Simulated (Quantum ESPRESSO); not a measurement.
# Band extrema and thermoelectric coefficients of Cu3TeF (invented, antiperovskite type), part 5 of 7

Aim: where do the bands of Cu3TeF (invented, antiperovskite type) have their extrema, how heavy are electrons and holes, and what Seebeck coefficient follows?

Quantum ESPRESSO 7.5; DFT PBEsol, scalar-relativistic, plane waves, GBRV ultrasoft pseudopotentials.

So far, gap on the ground-state mesh (eV): step 3 (relaxing the structure) 1.90. The relaxed cell has a = 4.801 Å (conventional setting).

## (6) Bands along a path

Eigenvalues along a path through the zone show the dispersion between the points of the mesh.

A path through the symmetry points, for the eye.

The input, bands.in:

```
 &control
  verbosity = 'high'
    calculation='bands',
    prefix='x',
    outdir='./tmp',
    pseudo_dir='./pseudo',
 /
 &system
  nbnd = 46
    ibrav=0,
    nat=5,
    ntyp=3,
    ecutwfc=45.0,
    ecutrho=270.0,
    occupations='smearing',
    smearing='mv',
    degauss=0.02,
 /
 &electrons
  diago_full_acc = .true.
  diago_thr_init = 1.0d-9
    conv_thr=1.0d-12,
    mixing_beta=0.7,
    electron_maxstep=100,
 /
ATOMIC_SPECIES
 F      18.9984  F.upf
 Te    127.6000  Te.upf
 Cu     63.5460  Cu.upf
CELL_PARAMETERS angstrom
     4.801431268    0.000000000    0.000000000
     0.000000000    4.801431268    0.000000000
     0.000000000    0.000000000    4.801431268
ATOMIC_POSITIONS crystal
 F      0.000000000   0.000000000   0.000000000
 Te     0.500000000   0.500000000   0.500000000
 Cu     0.500000000   0.500000000   0.000000000
 Cu     0.500000000   0.000000000   0.500000000
 Cu     0.000000000   0.500000000   0.500000000
K_POINTS crystal
 50
   0.000000000  0.000000000  0.000000000 1
   0.000000000  0.062500000  0.000000000 1
   0.000000000  0.125000000  0.000000000 1
   0.000000000  0.187500000  0.000000000 1
   0.000000000  0.250000000  0.000000000 1
   0.000000000  0.312500000  0.000000000 1
   0.000000000  0.375000000  0.000000000 1
   0.000000000  0.437500000  0.000000000 1
      [... 42 more points cut here ...]
```

On the command line:

```sh
$ OMP_NUM_THREADS=1 mpirun -n 4 pw.x -nk 4 -in bands.in > bands.out
```

Log:

```text
[banner, memory and clock lines left out]
Program PWSCF v.7.5

     Atomic positions and unit cell read from directory:
     ./tmp/x.save/

     Message from routine setup:
     using ibrav=0 with symmetry is DISCOURAGED, use correct ibrav instead

     G-vector sticks info

     bravais-lattice index     =            0
     lattice parameter (alat)  =       9.0734  a.u.
     unit-cell volume          =     746.9796 (a.u.)^3
     number of atoms/cell      =            5
     number of atomic types    =            3
     number of electrons       =        70.00
     number of Kohn-Sham states=           46
     kinetic-energy cutoff     =      45.0000  Ry
     charge density cutoff     =     270.0000  Ry
     Exchange-correlation= SLA  PW   PSX  PSC
                           (   1   4  10   8   0   0   0)

     celldm(1)=   9.073390  celldm(2)=   0.000000  celldm(3)=   0.000000
     celldm(4)=   0.000000  celldm(5)=   0.000000  celldm(6)=   0.000000

     crystal axes: (cart. coord. in units of alat)
               a(1) = (   1.000000   0.000000   0.000000 )
               a(2) = (   0.000000   1.000000   0.000000 )
               a(3) = (   0.000000   0.000000   1.000000 )

     reciprocal axes: (cart. coord. in units 2 pi/alat)
               b(1) = (  1.000000  0.000000  0.000000 )
               b(2) = (  0.000000  1.000000  0.000000 )
               b(3) = (  0.000000  0.000000  1.000000 )

     PseudoPot. # 1 for F  read from file:
     ./pseudo/F.upf
     Pseudo is Ultrasoft, Zval =  7.0
     Using radial grid of  799 points,  4 beta functions with:
                l(1) =   0
                l(2) =   0
                l(3) =   1
                l(4) =   1
     Q(r) pseudized with  8 coefficients,  rinner =    0.950   0.950   0.950

     PseudoPot. # 2 for Te read from file:
     ./pseudo/Te.upf
     Pseudo is Ultrasoft + core correction, Zval =  6.0
     Using radial grid of  891 points,  5 beta functions with:
                l(1) =   0
                l(2) =   0
                l(3) =   1
                l(4) =   1
                l(5) =   2
     Q(r) pseudized with  6 coefficients,  rinner =    1.800   1.800   1.800
                                                       1.800   1.800

     PseudoPot. # 3 for Cu read from file:
     ./pseudo/Cu.upf
     Pseudo is Ultrasoft + core correction, Zval = 19.0
     Using radial grid of  867 points,  6 beta functions with:
                l(1) =   0
                l(2) =   0
                l(3) =   1
                l(4) =   1
                l(5) =   2
                l(6) =   2
     Q(r) pseudized with  8 coefficients,  rinner =    1.150   1.150   1.150
                                                       1.150   1.150

     atomic species   valence    mass     pseudopotential
     F                 7.00    18.99840     F ( 1.00)
     Te                6.00   127.60000     Te( 1.00)
     Cu               19.00    63.54600     Cu( 1.00)

     48 Sym. Ops., with inversion, found

   Cartesian axes

     site n.     atom                  positions (alat units)
         1        F      tau(   1) = (   0.0000000   0.0000000   0.0000000  )
         2        Te     tau(   2) = (   0.5000000   0.5000000   0.5000000  )
         3        Cu     tau(   3) = (   0.5000000   0.5000000   0.0000000  )
         4        Cu     tau(   4) = (   0.5000000   0.0000000   0.5000000  )
         5        Cu     tau(   5) = (   0.0000000   0.5000000   0.5000000  )

   Crystallographic axes

     site n.     atom                  positions (cryst. coord.)
         1        F      tau(   1) = (  0.0000000  0.0000000  0.0000000  )
         2        Te     tau(   2) = (  0.5000000  0.5000000  0.5000000  )
         3        Cu     tau(   3) = (  0.5000000  0.5000000  0.0000000  )
         4        Cu     tau(   4) = (  0.5000000  0.0000000  0.5000000  )
         5        Cu     tau(   5) = (  0.0000000  0.5000000  0.5000000  )

     number of k points=    50  Marzari-Vanderbilt smearing, width (Ry)=  0.0200
                       cart. coord. in units 2pi/alat
        k(    1) = (   0.0000000   0.0000000   0.0000000), wk =   0.0400000
        k(    2) = (   0.0000000   0.0625000   0.0000000), wk =   0.0400000
        k(    3) = (   0.0000000   0.1250000   0.0000000), wk =   0.0400000
        k(    4) = (   0.0000000   0.1875000   0.0000000), wk =   0.0400000
        k(    5) = (   0.0000000   0.2500000   0.0000000), wk =   0.0400000
        k(    6) = (   0.0000000   0.3125000   0.0000000), wk =   0.0400000
        [...]

                       cryst. coord.
        k(    1) = (   0.0000000   0.0000000   0.0000000), wk =   0.0400000
        k(    2) = (   0.0000000   0.0625000   0.0000000), wk =   0.0400000
        k(    3) = (   0.0000000   0.1250000   0.0000000), wk =   0.0400000
        k(    4) = (   0.0000000   0.1875000   0.0000000), wk =   0.0400000
        k(    5) = (   0.0000000   0.2500000   0.0000000), wk =   0.0400000
        k(    6) = (   0.0000000   0.3125000   0.0000000), wk =   0.0400000
        [...]

     Dense  grid:    56019 G-vectors     FFT dimensions: (  48,  48,  48)

     Smooth grid:    30551 G-vectors     FFT dimensions: (  40,  40,  40)

     Dynamical RAM for                 wfc:       2.67 MB

     Dynamical RAM for     wfc (w. buffer):       2.67 MB

     Dynamical RAM for           str. fact:       2.56 MB

     Dynamical RAM for           local pot:       0.00 MB

     Dynamical RAM for          nlocal pot:       4.36 MB

     Dynamical RAM for                qrad:       3.96 MB

     Dynamical RAM for          rho,v,vnew:       5.10 MB

     Dynamical RAM for           G-vectors:       3.44 MB

     Dynamical RAM for          h,s,v(r/c):       0.39 MB

     Dynamical RAM for          <psi|beta>:       0.05 MB

     Dynamical RAM for                 psi:       5.35 MB

     Dynamical RAM for                hpsi:       5.35 MB

     Dynamical RAM for                spsi:       5.35 MB

     Dynamical RAM for      wfcinit/wfcrot:       5.39 MB

     Dynamical RAM for           addusdens:      41.03 MB

     The potential is recalculated from file :
     ./tmp/x.save/charge-density

     Starting wfcs are   47 randomized atomic wfcs

     Band Structure Calculation
     Davidson diagonalization with overlap

     Computing kpt #:     1  of    13 on this pool

     Computing kpt #:     2  of    13 on this pool

     Computing kpt #:     3  of    13 on this pool

     Computing kpt #:     4  of    13 on this pool

     Computing kpt #:     5  of    13 on this pool

     Computing kpt #:     6  of    13 on this pool

     Computing kpt #:     7  of    13 on this pool

     Computing kpt #:     8  of    13 on this pool

     Computing kpt #:     9  of    13 on this pool

     Computing kpt #:    10  of    13 on this pool

     Computing kpt #:    11  of    13 on this pool

     Computing kpt #:    12  of    13 on this pool

     Computing kpt #:    13  of    13 on this pool

     ethr =  1.00E-09,  avg # of iterations = 37.2

     End of band structure calculation

          k = 0.0000 0.0000 0.0000 (  3791 PWs)   bands (ev):

  -106.1259-106.1257-106.1257 -63.9124 -63.9124 -63.9124 -63.6165 -63.6165
   -63.6165 -63.6163 -63.6163 -63.6163 -14.0898  -7.8319   1.4886   1.4886
     1.4886   2.5789   2.5789   2.5789   2.7841   2.7841   2.8285   3.2214
     3.2214   3.4429   3.4429   3.4429   3.5513   3.5513   3.5513   3.7336
     4.2103   4.2103   4.2103   6.5698   6.5698   6.8245  12.4965  12.4965
    12.4965  12.8488  12.8488  12.8488  14.2369  14.2369

          k = 0.0000 0.0625 0.0000 (  3831 PWs)   bands (ev):

  -106.1259-106.1257-106.1257 -63.9125 -63.9125 -63.9124 -63.6165 -63.6165
   -63.6165 -63.6163 -63.6163 -63.6163 -14.0897  -7.8230   1.3282   1.4724
     1.4724   2.5798   2.5969   2.5969   2.7848   2.8302   2.8781   3.2205
     3.2269   3.4428   3.4515   3.4515   3.5482   3.5482   3.5504   3.7303
     4.2119   4.2147   4.2147   6.5767   6.6252   6.9070  12.3681  12.3681
    12.4338  12.7187  12.7222  12.7222  14.2466  14.5490

          k = 0.0000 0.1250 0.0000 (  3823 PWs)   bands (ev):

  -106.1259-106.1257-106.1257 -63.9125 -63.9125 -63.9124 -63.6165 -63.6165
   -63.6165 -63.6163 -63.6163 -63.6163 -14.0894  -7.7974   0.9683   1.4293
     1.4293   2.5827   2.6442   2.6442   2.7869   2.8341   3.0463   3.2248
     3.2432   3.4428   3.4761   3.4761   3.5421   3.5421   3.5478   3.7212
     4.2164   4.2268   4.2268   6.5968   6.7006   7.2318  11.9558  11.9558
    12.2674  12.3994  12.6500  12.6500  14.2756  15.2068

          k = 0.0000 0.1875 0.0000 (  3823 PWs)   bands (ev):

  -106.1259-106.1257-106.1257 -63.9125 -63.9125 -63.9123 -63.6165 -63.6165
   -63.6165 -63.6163 -63.6163 -63.6163 -14.0890  -7.7582   0.5548   1.3715
     1.3715   2.5869   2.7047   2.7047   2.7898   2.8364   3.1529   3.2654
     3.2692   3.4428   3.4983   3.4983   3.5440   3.5539   3.5539   3.7062
     4.2224   4.2431   4.2431   6.6284   6.7591   7.7960  11.4825  11.4825
    12.0079  12.0465  12.6268  12.6268  14.3210  15.9963

     [... levels at further points cut ...]
          k = 0.5000 0.5000 0.0000 (  3836 PWs)   bands (ev):

  -106.1258-106.1258-106.1257 -63.9133 -63.9125 -63.9107 -63.6171 -63.6164
   -63.6164 -63.6164 -63.6164 -63.6157 -14.0851  -7.3024  -0.7228  -0.7228
     0.9368   2.9404   2.9404   2.9413   2.9413   3.1532   3.2016   3.2401
     3.2784   3.2784   3.4742   3.5087   3.6304   3.7444   3.7444   4.3754
     4.3813   4.6683   4.6683   6.5945   6.6770  10.0693  10.0693  11.4033
    11.4033  12.4064  13.1382  13.1382  14.0802  16.3576

     XML data file, pseudopotentials, collected wavefunctions
```

Wall time 28 s (4 MPI ranks of Arm Neoverse V1, shared host); peak memory 0.1 GiB.

The electronic bands at the labelled points (eV, zero at the Fermi or highest occupied level of the dense run; v1 is the highest filled band, c1 the lowest empty one):

```
    point     v4     v3     v2     v1    c1    c2    c3    c4
        Γ  -2.11  -1.63  -1.63  -1.63  0.73  0.73  0.98  6.66
  halfway  -2.15  -1.61  -1.58  -1.58  0.83  0.98  2.69  5.21
        X  -2.00  -1.60  -1.56  -1.56  0.95  1.12  4.35  4.35
  halfway  -1.73  -1.51  -1.45  -1.27  0.90  2.08  2.91  4.29
        M  -1.46  -1.46  -1.17  -1.17  0.76  0.84  4.23  4.23
  halfway  -1.99  -1.53  -1.53  -1.38  0.90  2.49  2.85  3.40
        Γ  -2.11  -1.63  -1.63  -1.63  0.73  0.73  0.98  6.66
  halfway  -1.98  -1.41  -1.41  -1.35  2.59  2.59  3.07  3.30
        R  -2.06  -1.46  -1.46  -1.46  1.68  1.68  1.68  6.63
  halfway  -1.71  -1.56  -1.30  -1.23  2.20  2.41  2.71  3.10
        X  -2.00  -1.60  -1.56  -1.56  0.95  1.12  4.35  4.35
jump to R  -2.06  -1.46  -1.46  -1.46  1.68  1.68  1.68  6.63
  halfway  -1.75  -1.48  -1.27  -1.27  1.27  2.55  2.55  2.91
        M  -1.46  -1.46  -1.17  -1.17  0.76  0.84  4.23  4.23
```

The path shows an indirect gap of 1.90 eV (valence top at M, conduction bottom at Γ). The least direct gap is 1.93 eV.

(Continued in part 6 of 7.)

[Launcher and loader lines and one remark on files are left out of these logs.]

[Logs are printed without paths, hosts, clocks, repeated set-up lines and the standing remarks that a program may print on its own settings, such as how far it seeks lower states.]

[Hosts, paths, dates, database ids (printed as entryN), source tags and the programs' standing remarks are cut or masked in the printed files.]
